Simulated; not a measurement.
# Simulated STM of Ag(110)-(2x1)-O added row, part 2 of 3

What would an STM show on Ag(110)-(2x1)-O added row at several biases?

Plane-wave DFT, LDA, built-in PAW (the session's first sound run).

So far, work function, upper face (eV): step 2 (relaxing the slab) 5.14.

## Step 3: Images and spectra

This step: plane-wave DFT, LDA, built-in PAW; Tersoff-Hamann images.

In the Tersoff-Hamann model the current follows the density of the states between the Fermi level and the bias, at the tip's place. That density is a faint tail, so the mesh is dense, empty bands are added and converged tightly, and narrow windows give the spectrum.

Input file input.yaml:

```yaml
crystal:
  lattice:
    - [4.09, 0.0, 0.0]
    - [0.0, 5.7841334701, 0.0]
    - [0.0, 0.0, 22.8841334701]
  atoms:
    - { symbol: Ag, position: [0.0, 0.0, 0.3714363933] }
    - { symbol: Ag, position: [0.0, 0.5, 0.3714363933] }
    - { symbol: Ag, position: [0.5, 0.25, 0.4346257367] }
    - { symbol: Ag, position: [0.5, 0.75, 0.4346257367] }
    - { symbol: Ag, position: [0.0, 0.0, 0.4929667162] }
    - { symbol: Ag, position: [0.0, 0.5, 0.4947663336] }
    - { symbol: Ag, position: [0.5, 0.2601496032, 0.5531710908] }
    - { symbol: Ag, position: [0.5, 0.7398503968, 0.5531710908] }
    - { symbol: Ag, position: [0.0, 0.0, 0.6159453196] }
    - { symbol: O, position: [0.5, 0.0, 0.6236425363] }
kpoints:
  mp_grid: { grid: [14, 10, 1] }
hamiltonian:
  xc: lda
scf:
  occupations: { method: fermi_dirac, width: 0.05 }
  convergence: { dr2_threshold: 1.0e-09 }
  n_extra_bands: 22
efield:
  axis: 3
  dipole_correction: true
  ramp_position: 0.97
  ramp_width: 0.06
output:
  band_densities:
    - { e_range: [-0.1, 0] }
    - { e_range: [-0.5, 0] }
    - { e_range: [-1.0, 0] }
    - { e_range: [0, 0.1] }
    - { e_range: [0, 0.5] }
    - { e_range: [0, 1.0] }
    - { e_range: [-2.0, -1.8] }
    - { e_range: [-1.8, -1.6] }
    - { e_range: [-1.6, -1.4] }
    - { e_range: [-1.4, -1.2] }
    - { e_range: [-1.2, -1.0] }
    - { e_range: [-1.0, -0.8] }
    - { e_range: [-0.8, -0.6] }
    - { e_range: [-0.6, -0.4] }
    - { e_range: [-0.4, -0.2] }
    - { e_range: [-0.2, 0.0] }
    - { e_range: [0.0, 0.2] }
    - { e_range: [0.2, 0.4] }
    - { e_range: [0.4, 0.6] }
    - { e_range: [0.6, 0.8] }
    - { e_range: [0.8, 1.0] }
    - { e_range: [1.0, 1.2] }
    - { e_range: [1.2, 1.4] }
    - { e_range: [1.4, 1.6] }
    - { e_range: [1.6, 1.8] }
    - { e_range: [1.8, 2.0] }
  band_residual_tolerance: 0.0001
  dos: { projected: true, e_range: [-5, 4] }
  write_potential: true
  write_density: true
  volumetric_format: npy
```

Launch:

```console
$ dft run input.yaml --threads 4 --pin off --max-ram 6144MiB --backend cpu --events-out ev --progress --plain --runs-dir out
```

Numbers of over 12 decimals in the logs are rounded to 6 here.

The log of the run:

```text
[...]
Crystal: 10 atoms, lattice volume = 541.372 Å³
Basis set: ecut = 420 eV, 10535 PW (Γ)
Bands: 111, of which v1, the nominal top of the filled ones, is band 89 counted from 1 (88 counted from 0)
Symmetry: 4 space group operations
[...]
k-points: 48 of 140
[...]
SCF iter   1: F=—  HF=-67672.730306 eV  |F-HF|=—  |Δ(HF+E_count)|=         —  Δρ=8.87e-3  dr2=5.82e-1  ethr=1.77e-3  p=-0.111 e·Å  D=-3.72e-2 V/Å  ΔV_dip=0.85 eV  dr2_dipole=7.19e-2  V_vac-E_F(+/−)=5.24/4.38 eV  ⟨swp⟩=7.6  Hψ=22628  notcnv=0  defer=331
[...]
SCF iter  10: F=-67672.644030 eV  HF=-67672.644030 eV  |F-HF|=1.86e-8  |Δ(HF+E_count)|=   5.98e-8  Δρ=4.35e-7  dr2=9.99e-10  ethr=1.00e-12  p=-0.087 e·Å  D=-2.91e-2 V/Å  ΔV_dip=0.67 eV  dr2_dipole=1.89e-12  V_vac-E_F(+/−)=5.15/4.48 eV  ⟨swp⟩=21.8  Hψ=28573  notcnv=0
SCF 1 converged in 10 iterations: F = -67672.644030 eV  dr2 = 9.99e-10
[...]
SCF converged after 10 iterations
Free energy (F): -67672.644030 eV
[...]
Internal energy: -67672.621536 eV  (E = F + TS)
E sigma→0 (E₀):  -67672.632783 eV
Entropy (-TS):   -0.022494 eV (-2.249 meV/atom)
Fermi energy:    1.518233 eV
Dipole field:    D = -0.029116 V/Å  (p = -0.087108 e·Å, saw-weighted, corrected)
Work function:   Φ+ = 5.1503 eV   Φ− = 4.4840 eV
[...]
--- Band table (eV; the first three rows and the last of 48) ---
  k-point 0: bands = [... 85 lower, -0.4151, -0.2017, 1.3013, 1.4215, 1.7686, 2.9696, 3.2146, 3.6748, ... 18 higher]
  k-point 1: bands = [... 85 lower, -0.5213, -0.2125, 0.5973, 1.5852, 2.1979, 2.6636, 3.6832, 3.8043, ... 18 higher]
  k-point 2: bands = [... 85 lower, -0.7656, -0.3932, 0.1192, 1.5015, 1.9115, 3.6476, 3.7835, 4.0002, ... 18 higher]
  k-point 47: bands = [... 85 lower, 0.0850, 0.3633, 0.4913, 0.9349, 2.0463, 2.5551, 2.6017, 3.1214, ... 18 higher]
--- Band densities, each state counted as filled ---
  window                                       electrons  max residual (eV)  cut levels
  e_range: [-0.1, 0]                            0.328571             2.3e-6           0
  e_range: [-0.5, 0]                            1.142857             2.3e-6           0
  e_range: [-1, 0]                              2.485714             2.3e-6           0
  e_range: [0, 0.1]                             0.228571             1.0e-5           0
  e_range: [0, 0.5]                             1.428571             4.8e-5           0
  e_range: [0, 1]                               3.042857             4.8e-5           0
  e_range: [-2, -1.8]                           1.100000             2.2e-6           0
  e_range: [-1.8, -1.6]                         0.757143             2.6e-6           0
  e_range: [-1.6, -1.4]                         1.142857             2.4e-6           0
  e_range: [-1.4, -1.2]                         1.028571             2.0e-6           0
  e_range: [-1.2, -1]                           0.642857             1.9e-6           0
  e_range: [-1, -0.8]                           0.442857             2.0e-6           0
  e_range: [-0.8, -0.6]                         0.557143             2.1e-6           0
  e_range: [-0.6, -0.4]                         0.514286             1.9e-6           0
  e_range: [-0.4, -0.2]                         0.300000             2.3e-6           0
  e_range: [-0.2, 0]                            0.671429             2.3e-6           0
  e_range: [0, 0.2]                             0.642857             3.6e-5           0
  e_range: [0.2, 0.4]                           0.442857             4.8e-5           0
  e_range: [0.4, 0.6]                           0.757143             4.1e-5           0
  e_range: [0.6, 0.8]                           0.414286             4.2e-5           0
  e_range: [0.8, 1]                             0.785714             2.7e-5           0
  e_range: [1, 1.2]                             0.528571             2.7e-5           0
  e_range: [1.2, 1.4]                           0.642857             2.4e-5           0
  e_range: [1.4, 1.6]                           0.500000             2.2e-5           0
  e_range: [1.6, 1.8]                           0.814286             3.4e-5           0
  e_range: [1.8, 2]                             0.314286             2.3e-5           0
```

Run time: 2.3 min. Hardware: 4 threads of Arm Neoverse V1, shared host; peak memory 3.3 GiB; 8.9 min of CPU time.

This step gave:

```yaml
energy_at_zero_smearing: -67672.6328 eV
work_function_upper_face: 5.150 eV
dipole_along_the_normal: -0.08711 e·Å
decay_constant_at_minus_0p1_v: 1.345 Å⁻¹
decay_constant_at_minus_0p5_v: 1.346 Å⁻¹
decay_constant_at_minus_1_v: 1.381 Å⁻¹
decay_constant_at_plus_0p1_v: 1.179 Å⁻¹
decay_constant_at_plus_0p5_v: 1.183 Å⁻¹
decay_constant_at_plus_1_v: 1.164 Å⁻¹
step_between_the_vacuum_levels: 0.6663 eV
```

Tip height over the top atom over a1 and a2. Constant current at the density 1.661e-06 e/Å^3, sample bias +0.1 V.

Ten even steps from '0' (2.76 Å) to '9' (3.26 Å):
```
999998877766655555666777889999
999888776665555555556667788899
888777666555444444455566677788
776666555443333333334455566667
555554443332222222223334445555
444333322221111111112222333344
222222211111000000011111222222
111111100000000000000000111111
000000000000000000000000000000
000000000000000000000000000000
000000000000000000000000000000
111111100000000000000000111111
222222211111000000011111222222
444333322221111111112222333344
555554443332222222223334445555
776666555443333333334455566667
888777666555444444455566677788
999888776665555555556667788899
999998877766655555666777889999
999998887766665556666778889999
```
Columns: a1 from 0 to 0.967; rows upwards: a2 from 0 to 0.95.

Tip height over the top atom over a1 and a2. Constant current at the density 1.727e-05 e/Å^3, sample bias +0.5 V.

Values in Å, 12 rows by 16 columns, each cell a mean:
```
3.29 3.28 3.26 3.22 3.17 3.13 3.09 3.06 3.06 3.07 3.11 3.15 3.20 3.24 3.27 3.29
3.22 3.21 3.18 3.14 3.10 3.05 3.01 2.99 2.98 3.00 3.03 3.07 3.12 3.16 3.19 3.21
3.09 3.08 3.06 3.02 2.98 2.93 2.89 2.87 2.86 2.88 2.91 2.95 3.00 3.04 3.07 3.09
2.91 2.90 2.88 2.84 2.81 2.77 2.74 2.71 2.71 2.72 2.75 2.79 2.83 2.86 2.89 2.91
2.75 2.74 2.73 2.70 2.67 2.65 2.62 2.61 2.61 2.62 2.63 2.66 2.69 2.71 2.74 2.75
2.66 2.65 2.64 2.62 2.61 2.59 2.57 2.56 2.56 2.57 2.58 2.60 2.61 2.63 2.65 2.66
2.70 2.70 2.68 2.66 2.64 2.61 2.60 2.58 2.58 2.59 2.60 2.62 2.65 2.67 2.69 2.70
2.85 2.84 2.82 2.79 2.75 2.72 2.69 2.67 2.67 2.68 2.70 2.73 2.77 2.80 2.83 2.84
3.02 3.00 2.98 2.95 2.90 2.86 2.82 2.80 2.79 2.81 2.84 2.88 2.92 2.96 2.99 3.01
3.18 3.17 3.14 3.10 3.06 3.01 2.97 2.95 2.94 2.96 2.99 3.03 3.08 3.12 3.15 3.17
3.27 3.26 3.23 3.20 3.15 3.11 3.07 3.04 3.03 3.05 3.08 3.13 3.17 3.21 3.25 3.27
3.31 3.30 3.27 3.24 3.19 3.15 3.11 3.08 3.08 3.09 3.13 3.17 3.22 3.26 3.29 3.31
```
Columns: a1 from 0 to 0.967; rows upwards: a2 from 0 to 0.95.

Tip height over the top atom over a1 and a2. Constant current at the density 7.095e-09 e/Å^3, sample bias -0.1 V.

Ten even steps from '0' (4.65 Å) to '9' (5.27 Å):
```
999998887766555455566778889999
999988877665544444556677888999
888888776655444444455667788888
888777666554433333445566677788
777666655443332223334455666677
666555544332221112223344555566
554444333221111111112233344445
333333222111000000011122233333
333222211110000000001111222233
222222211100000000000111222222
333222211110000000001111222233
333333222111000000011122233333
554444333221111111112233344445
666555544332221112223344555566
777666655443332223334455666677
888777666554433333445566677788
888888776655444444455667788888
999988877665544444556677888999
999998887766555455566778889999
999999887766555555566778899999
```
Columns: a1 from 0 to 0.967; rows upwards: a2 from 0 to 0.95.

Tip height over the top atom over a1 and a2. Constant current at the density 9.646e-06 e/Å^3, sample bias -1 V.

Ten even steps from '_' (2.06 Å) to '@' (3.30 Å):
```
@@@@@@@@@@@@@@@@@@@@@@@@@@@@@@@@@@@@@@@@@@@@@@@@@@@@@@@@@@@@
@@@@@@@@@@@@@@@@@@@@@@@@@@@@@@@@@@@@@@@@@@@@@@@@@@@@@@@@@@@@
@@@@@@%%%%%%%%%%%%%%%%%%%%%%%%%%%%%%%%%%%%%%%%%%%%%%%%%%@@@@
%%%%%%%%%%%%######################################%%%%%%%%%%
############**************************************##########
********++++++++++++++++++++++++++++++++++++++++++++++******
==============----------------------------------============
----------::::::::..........................::::::::--------
::::::............__________________________............::::
..............__________________________________............
::::::............__________________________............::::
----------::::::::..........................::::::::--------
==============----------------------------------============
********++++++++++++++++++++++++++++++++++++++++++++++******
############**************************************##########
%%%%%%%%%%%%######################################%%%%%%%%%%
@@@@@@%%%%%%%%%%%%%%%%%%%%%%%%%%%%%%%%%%%%%%%%%%%%%%%%%%@@@@
@@@@@@@@@@@@@@@@@@@@@@@@@@@@@@@@@@@@@@@@@@@@@@@@@@@@@@@@@@@@
@@@@@@@@@@@@@@@@@@@@@@@@@@@@@@@@@@@@@@@@@@@@@@@@@@@@@@@@@@@@
@@@@@@@@@@@@@@@@@@@@@@@@@@@@@@@@@@@@@@@@@@@@@@@@@@@@@@@@@@@@
```
Columns: a1 from 0 to 0.967; rows upwards: a2 from 0 to 0.95.

Density over a1 and a2. Constant height 5 Å over the top atom, sample bias -0.1 V.

Ten even steps from '0' (0.31 × 1e-8 e/Å³) to '9' (1.51 × 1e-8 e/Å³):
```
999987765543322222334556778999
888877655433322222333455677888
777766554332222222223345566777
666555443322211111222334455566
554444332221111111112223344445
333333222111100000111122233333
222222111100000000000111122222
111111110000000000000001111111
111111000000000000000000011111
111110000000000000000000001111
111111000000000000000000011111
111111110000000000000001111111
222222111100000000000111122222
333333222111100000111122233333
554444332221111111112223344445
666555443322211111222334455566
777766554332222222223345566777
888877655433322222333455677888
999987765543322222334556778999
999988765543332223334556788999
```
Columns: a1 from 0 to 0.967; rows upwards: a2 from 0 to 0.95.

Table of local density of states 4 A over the top atom by energy, zero at the Fermi level; values in e/(Å³ eV):

| energy (eV) | mean over the cell | over O (atom 10) | over Ag (atom 9) |
| --- | --- | --- | --- |
| -1.90 | 2.4e-6 | 3.3e-6 | 6.0e-6 |
| -1.70 | 1.4e-6 | 1.9e-6 | 3.9e-6 |
| -1.50 | 1.0e-6 | 1.7e-6 | 2.4e-6 |
| -1.30 | 8.3e-7 | 2.2e-6 | 9.5e-7 |
| -1.10 | 3.2e-7 | 8.5e-7 | 4.3e-7 |
| -0.90 | 2.1e-7 | 6.6e-7 | 2.3e-7 |
| -0.70 | 5.3e-7 | 1.5e-6 | 7.7e-7 |
| -0.50 | 7.1e-7 | 1.2e-6 | 1.7e-6 |
| -0.30 | 4.9e-7 | 9.4e-7 | 9.4e-7 |
| -0.10 | 1.0e-6 | 9.7e-7 | 2.7e-6 |
| -0.05 | 1.0e-6 | 9.3e-7 | 2.7e-6 |
| 0.05 | 1.6e-6 | 1.8e-6 | 2.4e-6 |
| 0.10 | 2.5e-6 | 2.5e-6 | 4.8e-6 |
| 0.30 | 3.2e-6 | 3.7e-6 | 5.3e-6 |
| 0.50 | 5.1e-6 | 6.0e-6 | 9.6e-6 |
| 0.70 | 3.6e-6 | 5.3e-6 | 5.8e-6 |
| 0.90 | 5.5e-6 | 7.9e-6 | 1.0e-5 |
| 1.10 | 4.9e-6 | 7.8e-6 | 7.8e-6 |
| 1.30 | 4.0e-6 | 5.3e-6 | 8.9e-6 |
| 1.50 | 2.7e-6 | 4.7e-6 | 4.2e-6 |
| 1.70 | 8.0e-6 | 1.2e-5 | 1.5e-5 |
| 1.90 | 2.5e-6 | 4.6e-6 | 5.3e-6 |

States from 0 to 1 eV. Table of planar mean of the window's density by height over the top atom:

| height over the top atom (Å) | planar mean of the window's density (e/Å³) |
| --- | --- |
| 1.50 | 0.00118 |
| 1.75 | 6.9e-4 |
| 2.00 | 4.0e-4 |
| 2.25 | 2.3e-4 |
| 2.50 | 1.3e-4 |
| 2.75 | 7.3e-5 |
| 3.00 | 4.1e-5 |
| 3.25 | 2.3e-5 |
| 3.50 | 1.3e-5 |
| 3.75 | 7.1e-6 |
| 4.00 | 4.0e-6 |
| 4.25 | 2.2e-6 |
| 4.50 | 1.2e-6 |
| 4.75 | 6.9e-7 |
| 5.00 | 3.9e-7 |
| 5.25 | 2.2e-7 |
| 5.50 | 1.2e-7 |
| 5.75 | 7.0e-8 |
| 6.00 | 4.0e-8 |
| 6.25 | 2.3e-8 |
| 6.50 | 1.3e-8 |
| 6.75 | 8.1e-9 |
| 7.00 | 5.2e-9 |

Projected DOS per atom over height of the atomic layer and energy from the Fermi level. Layers: Ag2 Ag2 Ag2 Ag2 AgO from below.

Ten even steps from '0' (0.04 states/eV) to '9' (4.81 states/eV), each cell a mean:
```
00000
00000
00000
00000
00000
00000
00000
00000
00000
00000
00000
00000
00002
00002
00012
00011
34441
97673
84544
83444
86572
57552
```
Columns: height of the atomic layer (Å) from 8.5 to 14.2 (not evenly spaced); rows upwards: energy from the Fermi level (eV) from -4.97 to 3.92.

Band density in the cb plane at fractional x = 0.500, with atoms of Ag and O within 0.2 Å of it.

Ten steps, logarithmic in the rise over the least value, from '0' (0.00 × 1e-2 Å⁻³) to '9' (3.54 × 1e-2 Å⁻³), each cell a mean:
```
01122333444433322221588863100000000000000000
01122334445543322353245432000000000000000000
01122333457633324676211110000000000000000000
00112333368743335775321000000000000000000000
00112333357643345775421000000000000000000000
00112233345533345654321000000000000000000000
00112233333322234433321100000000000000000000
00112233332221233333321100000000000000000000
00112233334432334543321100000000000000000000
00112233356543345764421000000000000000000000
00112333357743345775321000000000000000000000
00122333468743325776311100000000000000000000
01122334456633322465223321000000000000000000
01122333444443322332367652100000000000000000
01122333333333322211599973100000000000000000
```
Columns run along c (16.0 Å, from fractional 0.27 to 0.97 of the cell), rows up along b (5.8 Å). Atoms in or near the plane, at fractional coordinates: Ag at (0.43, 0.25), Ag at (0.43, 0.75), Ag at (0.55, 0.26), Ag at (0.55, 0.74), O at (0.62, 0.00).

Band density in the cb plane at fractional x = 0.500, with atoms of Ag and O within 0.2 Å of it.

Ten steps, logarithmic in the rise over the least value, from '0' (0.00 Å⁻³) to '9' (0.17 Å⁻³), each cell a mean:
```
00122333333333222211588863100000000000000000
00112333334333221243245432100000000000000000
00112233346532224566211111000000000000000000
00112233357632334775210000000000000000000000
00112233245532345764321000000000000000000000
00112233334322345533321000000000000000000000
00112233332221233323221000000000000000000000
00112233332211223333221000000000000000000000
00112233333322234433321000000000000000000000
00112233335432345654321000000000000000000000
00112233246532334775320000000000000000000000
00112233357632224676211000000000000000000000
00112333345432212355123321000000000000000000
00122333333333221221477653100000000000000000
00122333333333222112699974100000000000000000
```
Columns run along c (16.0 Å, from fractional 0.27 to 0.97 of the cell), rows up along b (5.8 Å). Atoms in or near the plane, at fractional coordinates: Ag at (0.43, 0.25), Ag at (0.43, 0.75), Ag at (0.55, 0.26), Ag at (0.55, 0.74), O at (0.62, 0.00).

Band density in the cb plane at fractional x = 0.500, with atoms of Ag and O within 0.2 Å of it.

Values in Å⁻³, 8 rows by 16 columns, each cell a mean:
```
0.00 0.01 0.01 0.02 0.01 0.01 0.01 0.07 0.15 0.01 0.00 0.00 0.00 0.00 0.00 0.00
0.00 0.01 0.01 0.04 0.02 0.01 0.08 0.02 0.01 0.00 0.00 0.00 0.00 0.00 0.00 0.00
0.00 0.00 0.01 0.03 0.02 0.02 0.08 0.02 0.00 0.00 0.00 0.00 0.00 0.00 0.00 0.00
0.00 0.01 0.01 0.01 0.01 0.01 0.01 0.01 0.00 0.00 0.00 0.00 0.00 0.00 0.00 0.00
0.00 0.00 0.01 0.01 0.01 0.02 0.02 0.01 0.00 0.00 0.00 0.00 0.00 0.00 0.00 0.00
0.00 0.00 0.01 0.04 0.03 0.02 0.09 0.02 0.00 0.00 0.00 0.00 0.00 0.00 0.00 0.00
0.00 0.01 0.01 0.04 0.02 0.01 0.06 0.02 0.02 0.00 0.00 0.00 0.00 0.00 0.00 0.00
0.00 0.01 0.01 0.02 0.01 0.01 0.00 0.12 0.25 0.01 0.00 0.00 0.00 0.00 0.00 0.00
```
Columns run along c (16.0 Å, from fractional 0.27 to 0.97 of the cell), rows up along b (5.8 Å). Atoms in or near the plane, at fractional coordinates: Ag at (0.43, 0.25), Ag at (0.43, 0.75), Ag at (0.55, 0.26), Ag at (0.55, 0.74), O at (0.62, 0.00).

By hand: a state at energy E under a flat barrier decays with κ = 0.512 √(barrier in eV) Å⁻¹. For the window at +0.1 V the mean barrier is 5.15 − (+0.05) = 5.10 eV, so κ = 1.16 Å⁻¹ for states at the zone centre; the fit gives 1.18 Å⁻¹. It is larger, as for states with momentum along the surface, which decay faster.

Over the biases and setpoints the corrugation runs from 0.22 to 1.2 Å.

(Continued in part 3 of 3.)

[Logs are printed without paths, hosts, clocks, repeated set-up lines and the standing remarks that a program may print on its own settings, such as how far it seeks lower states.]

[Hosts, paths, dates, database ids (printed as entryN), source tags and the programs' standing remarks are cut or masked in the printed files.]
